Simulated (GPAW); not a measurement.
# STM contrast on 1T-PdS2 monolayer, part 2 of 2

What would a tunnelling microscope show on 1T-PdS2 monolayer?

GPAW 26.7.0; GPAW, PAW setups; layer in a repeated cell with vacuum, relaxation of atoms and in-plane cell (the session's first sound run).

So far. Step 2 (Relaxation): The relaxation lowered the energy of the cell by 0.281 eV (energies extrapolated to zero smearing; the optimiser's log prints free energies). The largest force left on a free atom is 0.012 eV/Å.

**3. Plane waves, PBE (continued)**

Level of this step: GPAW, PAW setups; slab in vacuum (GPAW).

Local density of states summed over the bias window over a1 and a2. Sample bias -1 V, constant height 3.5 Å over the top atom.

Ten even steps from '_' (1.03 × 1e-5 arbitrary) to '@' (1.89 × 1e-5 arbitrary):
```
____..::--====++****++====--::..____
__..::--==++****##****++==--::..____
..::--==****##%%%%##****==--::......
::--==**##%%%%@@%%%%##**==--::......
::==++**%%@@@@@@@@%%**++==::::....::
--==**##%%@@@@@@%%##**==--::::..::::
==++**%%@@@@@@@@%%**++==--::::::::--
==**##%%%%@@%%%%##**==--::::..::::--
++****##%%%%##****++--::::....::::--
==++****##****++==--::::......::::--
====++****++====--::::........::::--
--==========----::::..........::::--
::--------::::::::............::::::
::::::::::::::::..............::::::
..............::::::::::::::::......
______......::::::::::::::::::......
______....::::------------::::....__
______..::::--====++====--::::..____
```
Columns: a1 from 0 to 0.944; rows upwards: a2 from 0 to 0.944.

Tip height over the top atom over a1 and a2. Sample bias 1 V, constant current at the mean current 3.5 Å over the top atom.

Ten even steps from '0' (3.43 Å) to '9' (3.57 Å):
```
000135667766531000
001356777776531000
013567888876531000
235678999876532111
356789999876533223
567899999876543334
667899998766543345
677899987765543455
677888877665444456
667777766665444566
666666665554444555
555555555444344455
333333444444444444
211123333444443333
000012334455443321
000012345565543210
000013455665543100
000023566666532000
```
Columns: a1 from 0 to 0.944; rows upwards: a2 from 0 to 0.944.

Local density of states summed over the bias window over a1 and a2. Sample bias 1 V, constant height 3.5 Å over the top atom.

Ten even steps from '_' (1.17 × 1e-5 arbitrary) to '@' (1.63 × 1e-5 arbitrary):
```
____..::--==++********++==--::..____
__..::--==++****##****++==--::..____
..::--==++**##%%%%##**++==--::..____
::--==++**##%%@@%%##**++==--::......
--==++**##%%@@@@%%##**++==--::::::::
==++**##%%@@@@@@%%##**++==----::----
++****%%@@@@@@@@%%****++==--------==
++**##%%%%%%%%%%##**++++==------==++
++****########****++++++==----==++++
++**************++++++====--====++++
++++++++++++++++++++====----====++++
======================------========
------------------------------------
::::::::::::--------======--------::
..........::::----========----::::..
________..::----==++++++==----::..__
________..::--==++++++++==--::..____
______..::--==++++++++++==--::..____
```
Columns: a1 from 0 to 0.944; rows upwards: a2 from 0 to 0.944.

The layer is gapped, so the Fermi level lies somewhere inside the gap, set by smearing and numerics, and these work functions are no property of the material; the band edges below the vacuum level are. The potential is flat to 3.0e-5 eV/Å where it is read, so the vacuum is wide enough.

**4. A changed run**

One more run, with changed settings.

run.py

```python
import json
import numpy as np
from ase import Atoms
from gpaw import GPAW, PW

slab = Atoms(
    ['S', 'Pd', 'S'],
    positions=[
        [1.77683, 1.02586, 9.00000],
        [-0.00000, -0.00000, 10.24574],
        [-0.00000, 2.05171, 11.49148]],
    cell=[[3.55367, 0.0, 0.0], [-1.77683, 3.07757, 0.0], [0.0, 0.0, 20.4915]],
    pbc=[True, True, False])

slab.calc = GPAW(mode=PW(400), xc='pbe96', kpts={'size': (9, 9, 1), 'gamma': True},
                 occupations={'name': 'fermi-dirac', 'width': 0.05}, nbands='160%',
                 convergence={'density': 1e-05}, maxiter=50,
                 poissonsolver={'dipolelayer': 'xy'},
                 symmetry={'tolerance': 1e-3}, txt='slab.txt')
result = {}
energy = slab.get_potential_energy()
fermi = slab.calc.get_fermi_level()
v = slab.calc.get_electrostatic_potential().mean((0, 1)) - fermi
n = slab.calc.get_pseudo_density().mean((0, 1))
L = slab.cell[2, 2]
z = np.arange(len(v)) * L / len(v)
low, high = slab.positions[:, 2].min(), slab.positions[:, 2].max()
below, above = np.interp([low - 6.8, high + 6.8], z, v)
slopes = [np.interp(x, z, np.gradient(v, z)) for x in (low - 6.8, high + 6.8)]
eps = np.array([[slab.calc.get_eigenvalues(k, s) for k in range(len(slab.calc.get_ibz_k_points()))]
                for s in range(slab.calc.get_number_of_spins())]) - fermi
top, bottom = eps[eps < 0].max(), eps[eps > 0].min()
dipole = slab.get_dipole_moment()[2]
print(f'energy {energy:.4f} eV, Fermi level {fermi:.4f} eV, dipole {dipole:.5f} e A')
print(f'potential 6.8 A off the faces, from the Fermi level: lower {below:.4f} eV, upper {above:.4f} eV')
print(f'slope of the potential there: lower {slopes[0]:.5f}, upper {slopes[1]:.5f} eV/A')
print(f'nearest levels on the mesh: {top:.4f} and {bottom:.4f} eV')
print('magnetic moment', round(slab.get_magnetic_moment(), 3))
result.update(energy=energy, fermi=fermi, dipole=dipole, below=below, above=above, slopes=slopes, edges=[top, bottom],
              z=z.tolist(), v=v.tolist(), n=n.tolist(), positions=slab.positions.tolist(),
              forces=slab.get_forces(apply_constraint=False).tolist(), moments=slab.get_magnetic_moments().tolist())
json.dump(result, open('result.json', 'w'))
```

Started as:

```sh
> OMP_NUM_THREADS=1 OPENBLAS_NUM_THREADS=1 python run.py
```

The log of the run:

```text
NameError: Unknown functional: pbe96.
```

The job ended after 0.61 s (1 thread of Arm Neoverse V2, shared host; peak memory 0.1 GiB).

The input was rejected at the start.

The program's message: “NameError: Unknown functional: pbe96.”

The change that led to it: xc = "pbe96".

**5. What came out**

| Property | Result |
| --- | --- |
| work function, both faces (Fermi level placed in the gap by the smearing) | 5.73 eV |
| ionisation energy from the upper face (highest filled level on the mesh) | 6.35 eV |
| electron affinity from the upper face (lowest empty Kohn-Sham level on the mesh) | 5.12 eV |
| dipole along the normal | -1.7e-4 e Å |
| corrugation at -1 V | 0.224 Å |
| corrugation at 1 V | 0.136 Å |

What this shows: The corrugation at constant current is largest at -1 V, where the tip height varies by 0.22 Å over the cell. Negative sample bias images filled states, positive bias empty ones. The levels nearest the Fermi level on the mesh lie 1.23 eV apart, so the slab is gapped there: the smearing puts the Fermi level inside the gap, and from either face the ionisation energy is the work function plus 0.62 eV. Both are Kohn-Sham levels on the mesh, and semilocal gaps are too small, so the affinity tends to come out too large and the ionisation energy too small. The images are of Tersoff-Hamann type: an s-wave tip, no tip-sample forces, heights closer than in a microscope. Biases count from a Fermi level whose place in the gap is arbitrary, so only their reach past the band edges has a meaning. The layer's cell and atoms come from the relaxation; spin-orbit coupling and temperature are left out.

[Logs are printed without paths, hosts, clocks, repeated set-up lines and the standing remarks that a program may print on its own settings, such as how far it seeks lower states.]

[Hosts, paths, dates, database ids (printed as entryN), source tags and the programs' standing remarks are cut or masked in the printed files.]
